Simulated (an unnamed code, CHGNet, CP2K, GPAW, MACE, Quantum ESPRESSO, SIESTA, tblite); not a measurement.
## GPAW on Σ5 (001) twist boundary in Ge (77 atoms): settings against a plane-wave reference

Aim: run Σ5 (001) twist boundary in Ge (77 atoms) in GPAW and see how near its forces come to a plane-wave reference.

Calculated with GPAW 26.7.0; the method is named at each step.

## (1) The starting structure

The cell holds 77 atoms: 77 Ge. Its edges and angles: a = 8.946 Å, b = 8.946 Å, c = 22.565 Å, α = 90.0°, β = 90.0°, γ = 90.0°. It derives from Ge (diamond-structure). Diamond-structure Ge (a = 5.658 Å); two grains turned against each other by 36.87 deg about [001]; 1 x 1 coincidence cells, 2 lattice periods a grain, two boundaries a cell, upper grain shifted by [0.031, 0.71] of the boundary cell and opened by 0.2 Å, one atom of each pair nearer than 2.009 Å removed; minimised with a classical potential (one cell length free). Then every atom was moved at random, 0.02 Å r.m.s. a Cartesian component. Regions: lower grain, 40 atoms (40 Ge); upper grain, 37 atoms (37 Ge). The structure's axis is c.

The yardstick, on the same geometry:

```
method                 : Kohn-Sham DFT, PBE, SSSP efficiency 1.3.0 pseudopotentials, plane waves (Quantum ESPRESSO 7.5); sssp-pbe-1.3.0-efficiency, cutoffs 45/360 Ry, Γ point
r.m.s. force component : 0.4065 eV/Å
longest force          : 1.733 eV/Å
pressure               : 5.283 GPa
time                   : 6 min on 4 MPI ranks of Arm Neoverse V2, shared host
CPU time               : 24 min
```

## (2) PBE, LCAO dzp, h 0.2 Å

Method: Kohn-Sham DFT, PBE, PAW, atomic orbitals (dzp).

run.py reads:

```python
import numpy as np
from ase.io import read
from gpaw import GPAW, FermiDirac

atoms = read("structure.xyz")
atoms.calc = GPAW(
    mode="lcao",
    basis="dzp",
    h=0.2,
    xc="PBE",
    kpts={"size": (1, 1, 1), "gamma": True},
    occupations=FermiDirac(0.05),
    maxiter=200,
    symmetry={"point_group": False},
    txt="gpaw.txt",
)
energy = atoms.get_potential_energy(force_consistent=True)
forces = atoms.get_forces()
print(f"energy {energy:.6f} eV")
print("forces (eV/A)")
for i, (a, f) in enumerate(zip(atoms, forces)):
    print(f"{i:4d} {a.symbol:2s} {f[0]:10.5f} {f[1]:10.5f} {f[2]:10.5f}")
print(f"Fermi level {atoms.calc.get_fermi_level():.4f} eV")
for k in range(len(atoms.calc.get_ibz_k_points())):
    for s in range(atoms.calc.get_number_of_spins()):
        e = atoms.calc.get_eigenvalues(kpt=k, spin=s)
        n = np.searchsorted(e, atoms.calc.get_fermi_level())
        print(f"k {k} spin {s} levels about the Fermi level:", np.round(e[max(n - 6, 0):n], 4).tolist(), "|", np.round(e[n:n + 6], 4).tolist())
```

structure.xyz reads:

```xyz
77
Lattice="8.94608 0.00000 0.00000 0.00000 8.94608 0.00000 0.00000 0.00000 22.56460" Properties=species:S:1:pos:R:3 pbc="T T T"
Ge 8.91110 8.80357 0.27754
Ge 1.70602 0.81481 1.67497
Ge 3.40094 1.74386 0.31590
Ge 5.27890 2.59231 1.59103
Ge 7.26806 3.19295 0.24979
Ge 8.86064 4.42473 1.58629
Ge 6.17467 0.87582 3.02727
Ge 7.92605 1.77141 4.43575
Ge 1.75692 5.33839 0.22519
Ge 3.54918 6.28355 1.53755
Ge 5.32417 7.38096 0.10786
Ge 7.05175 8.06981 1.69144
Ge 0.76713 2.64231 2.99951
Ge 2.57602 3.55562 4.33443
Ge 4.39995 4.44262 2.96995
Ge 6.15392 5.34743 4.36399
Ge 7.93034 6.20697 3.00470
Ge 0.78403 7.12940 4.37482
Ge 8.81663 8.91253 5.75668
Ge 1.66719 0.86974 7.18231
Ge 3.45104 1.72096 5.77541
Ge 5.21038 2.62219 7.09070
Ge 6.98939 3.50203 5.76661
Ge 8.78738 4.45005 7.12364
Ge 6.05873 0.90731 8.55559
Ge 7.83703 1.80120 9.97197
Ge 2.57549 7.96792 2.99365
Ge 4.39056 8.90564 4.37573
Ge 1.68151 5.32739 5.74675
Ge 3.44594 6.27970 7.11101
Ge 5.25403 7.14273 5.76458
Ge 7.00084 7.99842 7.20420
Ge 0.71372 2.64849 8.49963
Ge 2.47332 3.73991 9.85306
Ge 4.30423 4.45533 8.37982
Ge 6.05023 5.16019 9.91962
Ge 7.82997 6.19919 8.54905
Ge 0.69135 7.08369 9.94806
Ge 2.56162 8.01095 8.53574
Ge 4.16816 0.06888 10.00650
Ge 5.78373 8.12644 11.57429
Ge 6.70419 1.00903 12.90537
Ge 8.47024 4.58290 12.97307
Ge 8.48670 0.13580 14.31092
Ge 0.40740 1.91545 15.68736
Ge 1.42851 8.22995 12.87017
Ge 2.41687 1.06235 11.49328
Ge 3.23123 2.78357 12.91575
Ge 4.17701 4.58728 11.55375
Ge 4.94155 6.41255 12.95298
Ge 3.13328 7.29275 14.29896
Ge 3.95891 0.13491 15.67901
Ge 4.91256 1.91714 14.30866
Ge 5.77461 3.72255 15.69661
Ge 6.68558 5.50739 14.28204
Ge 7.60891 7.25849 15.70767
[... 17 atom lines left out ...]
Ge 5.69633 3.80575 21.09790
Ge 6.65731 5.56339 19.72281
Ge 7.47347 7.32201 21.26443
Ge 1.16487 3.53764 19.91755
```

The run is started by

```console
OMP_NUM_THREADS=1 python run.py > output.txt
```

The program printed:

```text
energy -316.716538 eV
forces (eV/A)
   0 Ge    0.73967   -0.47224    0.10185
   1 Ge   -0.26803   -0.06934    0.36971
   2 Ge   -0.47278    1.07157   -0.76506
   3 Ge    0.21384   -0.22292    0.08071
   4 Ge   -0.25600   -0.11886   -0.15530
   5 Ge    0.26676    0.60480   -0.09750
   6 Ge   -0.15490    0.16791    0.63778
   7 Ge    0.19650   -0.07263   -0.53579
   8 Ge   -0.48471   -0.51583   -1.86179
   9 Ge    0.37779   -0.26158   -0.20672
  10 Ge    0.24802   -0.04570    0.07507
  11 Ge   -0.16447    0.15327    0.14489
  12 Ge   -0.11331   -0.25283    0.10597
  13 Ge    0.20801   -0.38620    0.19754
  14 Ge   -0.06512   -0.02211   -0.48237
  15 Ge   -0.16765   -0.11473    0.49463
  16 Ge    0.29951    0.16330   -0.28144
  17 Ge   -0.18654   -0.33795   -0.00846
  18 Ge   -0.00940   -0.15996    0.63332
  19 Ge    0.04050   -0.16871   -0.37195
  20 Ge   -0.37752    0.12158   -0.78452
  21 Ge    0.00774    0.26895    0.09103
  22 Ge    0.18270    0.75357   -0.01169
  23 Ge    0.03843    0.05563   -0.07073
[...]
69 Ge   -0.88665    0.78317   -0.02897
  70 Ge   -0.08256   -0.55360    1.20138
  71 Ge   -0.26200   -0.01638   -0.35137
  72 Ge    0.10854    0.09635    0.21004
  73 Ge   -0.38959    0.81513    0.05760
  74 Ge    0.60655   -0.24886    0.95892
  75 Ge    0.09122   -1.13216   -0.15745
  76 Ge    0.43794    0.78352    1.40854
Fermi level 5.5483 eV
k 0 spin 0 levels about the Fermi level: [5.0544, 5.1404, 5.3249, 5.4212, 5.4575, 5.5283] | [5.5604, 5.6441, 5.6898, 5.8644, 6.0576, 6.0768]
```

gpaw.txt:

```text
Input parameters:
  mode=LCAO(),
  basis={'default': 'dzp'},
  h=0.2,
  kpts=MonkhorstPack(size=(1, 1, 1), gamma=True),
  maxiter=200,
  occupations=Occupations(name='fermi-dirac', width=0.05, fixmagmom=False),
  symmetry=Symmetry(point_group=False),
  xc=XC(name='PBE')
Unit cell  # Å
| periodic |        x |        y |         z |   lengths |    angles |
|----------|----------|----------|-----------|-----------|-----------|
|      yes | 8.946080 | 0.000000 |  0.000000 |  8.946080 | 90.000000 |
|      yes | 0.000000 | 8.946080 |  0.000000 |  8.946080 | 90.000000 |
|      yes | 0.000000 | 0.000000 | 22.564600 | 22.564600 | 90.000000 |
Number of symmetries: 1
Symmetry operations  # r_c * U_cc + t_c -> r_c
|   | kind |            matrix            |
|---|------|------------------------------|
| 0 |  E   |  1, 0, 0,  0, 1, 0,  0, 0, 1 |
BZ-sampling:
  Number of BZ points: 1
  Number of IBZ points: 1
  Monkhorst-Pack size: [1, 1, 1]
  Monkhorst-Pack shift: [0, 0, 0]
[... lines left out ...]
  Fermi-Dirac:
[... lines left out ...]
    Stencil: 6*3+1=19 point O(h^6) finite-difference Laplacian
xc functional:
  name: PBE with 2 nearest neighbor stencil
interpolation: tri-quintic # 5. degree polynomial
convergence criteria:
- Maximum [total energy] change in last 3 cyles: 0.0005 eV / valence electron
- Maximum integral of absolute [dens]ity change: 0.0001 electrons / valence electron
- Maximum integral of absolute [eigenst]ate change: 4e-08 eV^2 / valence electron
maximum number of iterations: 200
SCF iterations
|iter     |      energy | eigst |  dens |
|---------|-------------|-------|-------|
|iter:   1| -317.108470 |      c|       |
|iter:   2| -316.979163 |      c| -1.05 |
|iter:   3| -606.173307 |      c| -1.08 |
|iter:   4| -320.998319 |      c| -0.40 |
[...]
|iter:   9| -316.698437 |      c| -1.88 |
|iter:  10| -316.611772 |      c| -2.01 |
|iter:  11| -316.598986c|      c| -2.26 |
|iter:  12| -316.591718c|      c| -2.46 |
|iter:  13| -316.595920c|      c| -2.62 |
[...]
|iter:  18| -316.581583c|      c| -3.81 |
|iter:  19| -316.581337c|      c| -3.76 |
|iter:  20| -316.581388c|      c| -4.11c|
Converged in 20 steps
Energy contributions relative to reference atoms: (reference = -4396518.114643)
Energy contributions:
  Kinetic:        1380.727661
  Coulomb:       -1238.804060
  Zero:              0.714502
  External:          0.000000
  Xc:             -459.084341
  Entropy:          -0.270301
  Spinorbit:         0.000000
  ----------------------------
  Free energy:    -316.716538
  Extrapolated:   -316.581388
dipole moment: (125.514740, -34.227718, -250.109217)  # |e|*Ang
Fermi level: 5.548
Eigenvalues  # (at kpt = [0.000, 0.000, 0.000])
| band index |      eig [eV] | occ [0-2] |
|------------|---------------|-----------|
|          0 |        -7.243 |     2.000 |
|        ... |               |           |
|        146 |         4.801 |     2.000 |
|        147 |         4.919 |     2.000 |
[...]
|        161 |         6.243 |     0.000 |
|        ... |               |           |
|        188 |         8.046 |     0.000 |
Gap: 0.032 eV
Transition (v -> c):
  (s=0, k=0, n=153, [0.00, 0.00, 0.00]) -> (s=0, k=0, n=154, [0.00, 0.00, 0.00])
No difference between direct/indirect transitions
```

Banners, paths, timers and routine set-up lines are dropped from the logs unmarked, and long logs keep their key lines alone; longer cuts are marked.

Compared with the plane-wave run:

```
r.m.s. force component                  : 0.4572 eV/Å
r.m.s. difference of force components   : 60.76 meV/Å
longest difference of force vectors     : 277.6 meV/Å
force difference over r.m.s. force      : 14.95 %
slope of forces against the reference's : 1.121
correlation of force components         : 0.997
```

The surroundings of Ge9, which bears the longest force, nearest first, numbered as they follow in the input and with coordinates relative to it.

```tsv
atom	x	y	z	distance (Å)	bonds	Fx	Fy	Fz (eV/Å)
Ge9	0.00	0.00	0.00	0.00	2	-0.48	-0.52	-1.86
Ge10	1.79	0.95	1.31	2.41	4	0.38	-0.26	-0.21
Ge6	-1.84	-0.91	1.36	2.47	4	0.27	0.60	-0.10
Ge77	-0.59	-1.80	-2.87	3.44	3	0.44	0.78	1.41
Ge71	1.36	2.01	-2.98	3.84	3	-0.08	-0.55	1.20
Ge1	-1.79	3.47	0.05	3.90	4	0.74	-0.47	0.10
Ge27	0.82	2.63	2.77	3.90	4	0.62	0.26	0.35
Ge15	2.64	-0.90	2.74	3.91	4	-0.07	-0.02	-0.48
Ge3	1.64	-3.59	0.09	3.95	3	-0.47	1.07	-0.77
```

Atoms are counted from 1 here, from 0 in the log.

Forces lie 15 % from the reference's.

## (3) RPBE, LCAO dzp, h 0.2 Å

Method: Kohn-Sham DFT, RPBE, PAW, atomic orbitals (dzp).

run.py, as its differences from that of step 2:

```diff
@@ -9,3 +9,3 @@
     h=0.2,
-    xc="PBE",
+    xc="RPBE",
     kpts={"size": (1, 1, 1), "gamma": True},
```

structure.xyz is that of step 2.

The program printed:

```text
energy -289.130172 eV
forces (eV/A)
   0 Ge    0.76363   -0.51431    0.08229
   1 Ge   -0.26224   -0.07506    0.37866
   2 Ge   -0.50784    1.16101   -0.81746
   3 Ge    0.21599   -0.22621    0.07808
   4 Ge   -0.25111   -0.12317   -0.16527
   5 Ge    0.26907    0.63158   -0.10400
   6 Ge   -0.15721    0.17739    0.64683
   7 Ge    0.20126   -0.07557   -0.54255
   8 Ge   -0.48775   -0.54375   -1.96083
   9 Ge    0.39860   -0.27872   -0.21851
  10 Ge    0.23867   -0.06511    0.05481
  11 Ge   -0.16660    0.16406    0.14750
  12 Ge   -0.11933   -0.25807    0.10079
  13 Ge    0.21513   -0.39022    0.20274
  14 Ge   -0.06862   -0.02155   -0.49909
  15 Ge   -0.16865   -0.12046    0.50457
  16 Ge    0.30753    0.15891   -0.29381
  17 Ge   -0.18765   -0.34000   -0.00711
  18 Ge   -0.01106   -0.16650    0.64591
  19 Ge    0.03418   -0.16940   -0.37175
  20 Ge   -0.38708    0.11990   -0.79862
  21 Ge    0.00808    0.27166    0.10288
  22 Ge    0.17856    0.76648   -0.01222
  23 Ge    0.04245    0.05849   -0.05879
[...]
69 Ge   -0.89998    0.80210   -0.03138
  70 Ge   -0.10959   -0.60663    1.27336
  71 Ge   -0.27387   -0.03136   -0.35527
  72 Ge    0.10748    0.09079    0.22342
  73 Ge   -0.43942    0.84887    0.08364
  74 Ge    0.62590   -0.25717    0.97613
  75 Ge    0.11280   -1.16188   -0.13891
  76 Ge    0.47136    0.82595    1.48661
Fermi level 5.6894 eV
k 0 spin 0 levels about the Fermi level: [5.179, 5.2623, 5.4676, 5.5774, 5.5938, 5.6674] | [5.7001, 5.7867, 5.8311, 6.0047, 6.2037, 6.2222]
```

gpaw.txt:

```text
Input parameters:
  mode=LCAO(),
  basis={'default': 'dzp'},
  h=0.2,
  kpts=MonkhorstPack(size=(1, 1, 1), gamma=True),
  maxiter=200,
  occupations=Occupations(name='fermi-dirac', width=0.05, fixmagmom=False),
  symmetry=Symmetry(point_group=False),
  xc=XC(name='RPBE')
Unit cell  # Å
| periodic |        x |        y |         z |   lengths |    angles |
[... lines left out ...]
  Fermi-Dirac:
[... lines left out ...]
convergence criteria:
- Maximum [total energy] change in last 3 cyles: 0.0005 eV / valence electron
[... lines left out ...]
Converged in 20 steps
[... lines left out ...]
  Free energy:    -289.130172
  Extrapolated:   -288.993740
dipole moment: (125.231665, -34.135224, -249.668714)  # |e|*Ang
Fermi level: 5.689
Eigenvalues  # (at kpt = [0.000, 0.000, 0.000])
| band index |      eig [eV] | occ [0-2] |
|------------|---------------|-----------|
|          0 |        -7.102 |     2.000 |
|        ... |               |           |
|        146 |         4.924 |     2.000 |
|        147 |         5.044 |     2.000 |
[...]
|        161 |         6.392 |     0.000 |
|        ... |               |           |
|        188 |         8.207 |     0.000 |
Gap: 0.033 eV
Transition (v -> c):
  (s=0, k=0, n=153, [0.00, 0.00, 0.00]) -> (s=0, k=0, n=154, [0.00, 0.00, 0.00])
No difference between direct/indirect transitions
```

Against the reference:

```yaml
r_m_s_force_component: 0.477 eV/Å
r_m_s_difference_of_force_components: 83.07 meV/Å
longest_difference_of_force_vectors: 398.7 meV/Å
force_difference_over_r_m_s_force: 20.44 %
slope_of_forces_against_the_reference_s: 1.168
correlation_of_force_components: 0.995
```

Against the first run (15 %), the force difference from the reference is 20 %; the model has changed, so this is no error of the program alone.

## (4) PBE, LCAO sz(dzp), h 0.2 Å

Method: Kohn-Sham DFT, PBE, PAW, atomic orbitals (sz(dzp)).

run.py, as its differences from that of step 3:

```diff
@@ -7,5 +7,5 @@
     mode="lcao",
-    basis="dzp",
+    basis="sz(dzp)",
     h=0.2,
-    xc="RPBE",
+    xc="PBE",
     kpts={"size": (1, 1, 1), "gamma": True},
```

structure.xyz is that of step 3.

The program printed:

```text
energy -294.857511 eV
forces (eV/A)
   0 Ge    0.92916   -0.53761    0.29973
   1 Ge   -0.43801   -0.10603    0.52432
   2 Ge   -0.57463    1.33815   -0.93377
   3 Ge    0.29010   -0.17447    0.21102
   4 Ge   -0.24639   -0.17531   -0.03690
   5 Ge    0.11008    0.64892    0.05561
[...]
74 Ge    0.71850   -0.17522    1.01902
  75 Ge    0.15221   -1.50457   -0.30276
  76 Ge    0.62074    1.03966    1.83941
Fermi level 5.5250 eV
k 0 spin 0 levels about the Fermi level: [4.8969, 5.0258, 5.253, 5.3168, 5.4288, 5.5121] | [5.5435, 5.6242, 5.6704, 5.8718, 6.0781, 6.1178]
```

gpaw.txt:

```text
Input parameters:
  mode=LCAO(),
  basis={'default': 'sz(dzp)'},
  h=0.2,
  kpts=MonkhorstPack(size=(1, 1, 1), gamma=True),
  maxiter=200,
  occupations=Occupations(name='fermi-dirac', width=0.05, fixmagmom=False),
[... lines left out ...]
  Fermi-Dirac:
[... lines left out ...]
convergence criteria:
- Maximum [total energy] change in last 3 cyles: 0.0005 eV / valence electron
[... lines left out ...]
Converged in 18 steps
[... lines left out ...]
  Free energy:    -294.857511
[... lines left out ...]
Fermi level: 5.525
[... lines left out ...]
|        ... |               |           |
|        188 |         8.262 |     0.000 |
Gap: 0.031 eV
Transition (v -> c):
  (s=0, k=0, n=153, [0.00, 0.00, 0.00]) -> (s=0, k=0, n=154, [0.00, 0.00, 0.00])
No difference between direct/indirect transitions
```

Against the reference:

| Item | Value |
| --- | --- |
| r.m.s. force component | 0.5977 eV/Å |
| r.m.s. difference of force components | 225.6 meV/Å |
| longest difference of force vectors | 1141 meV/Å |
| force difference over r.m.s. force | 55.51 % |
| slope of forces against the reference's | 1.427 |
| correlation of force components | 0.9705 |

This is a coarse setting, run to see what it loses.

Against the first run (15 %), the force difference from the reference is 56 %, with 308 basis functions against 1001: the smaller basis costs accuracy.

[end of part 1 of 2]

[Also dropped from logs without a mark: logging warnings of Python, and SIESTA's first energy breakdown and zero terms.]

[Logs are printed without paths, hosts, clocks, repeated set-up lines and the standing remarks that a program may print on its own settings, such as how far it seeks lower states.]

[Hosts, paths, dates, database ids (printed as entryN), source tags and the programs' standing remarks are cut or masked in the printed files.]
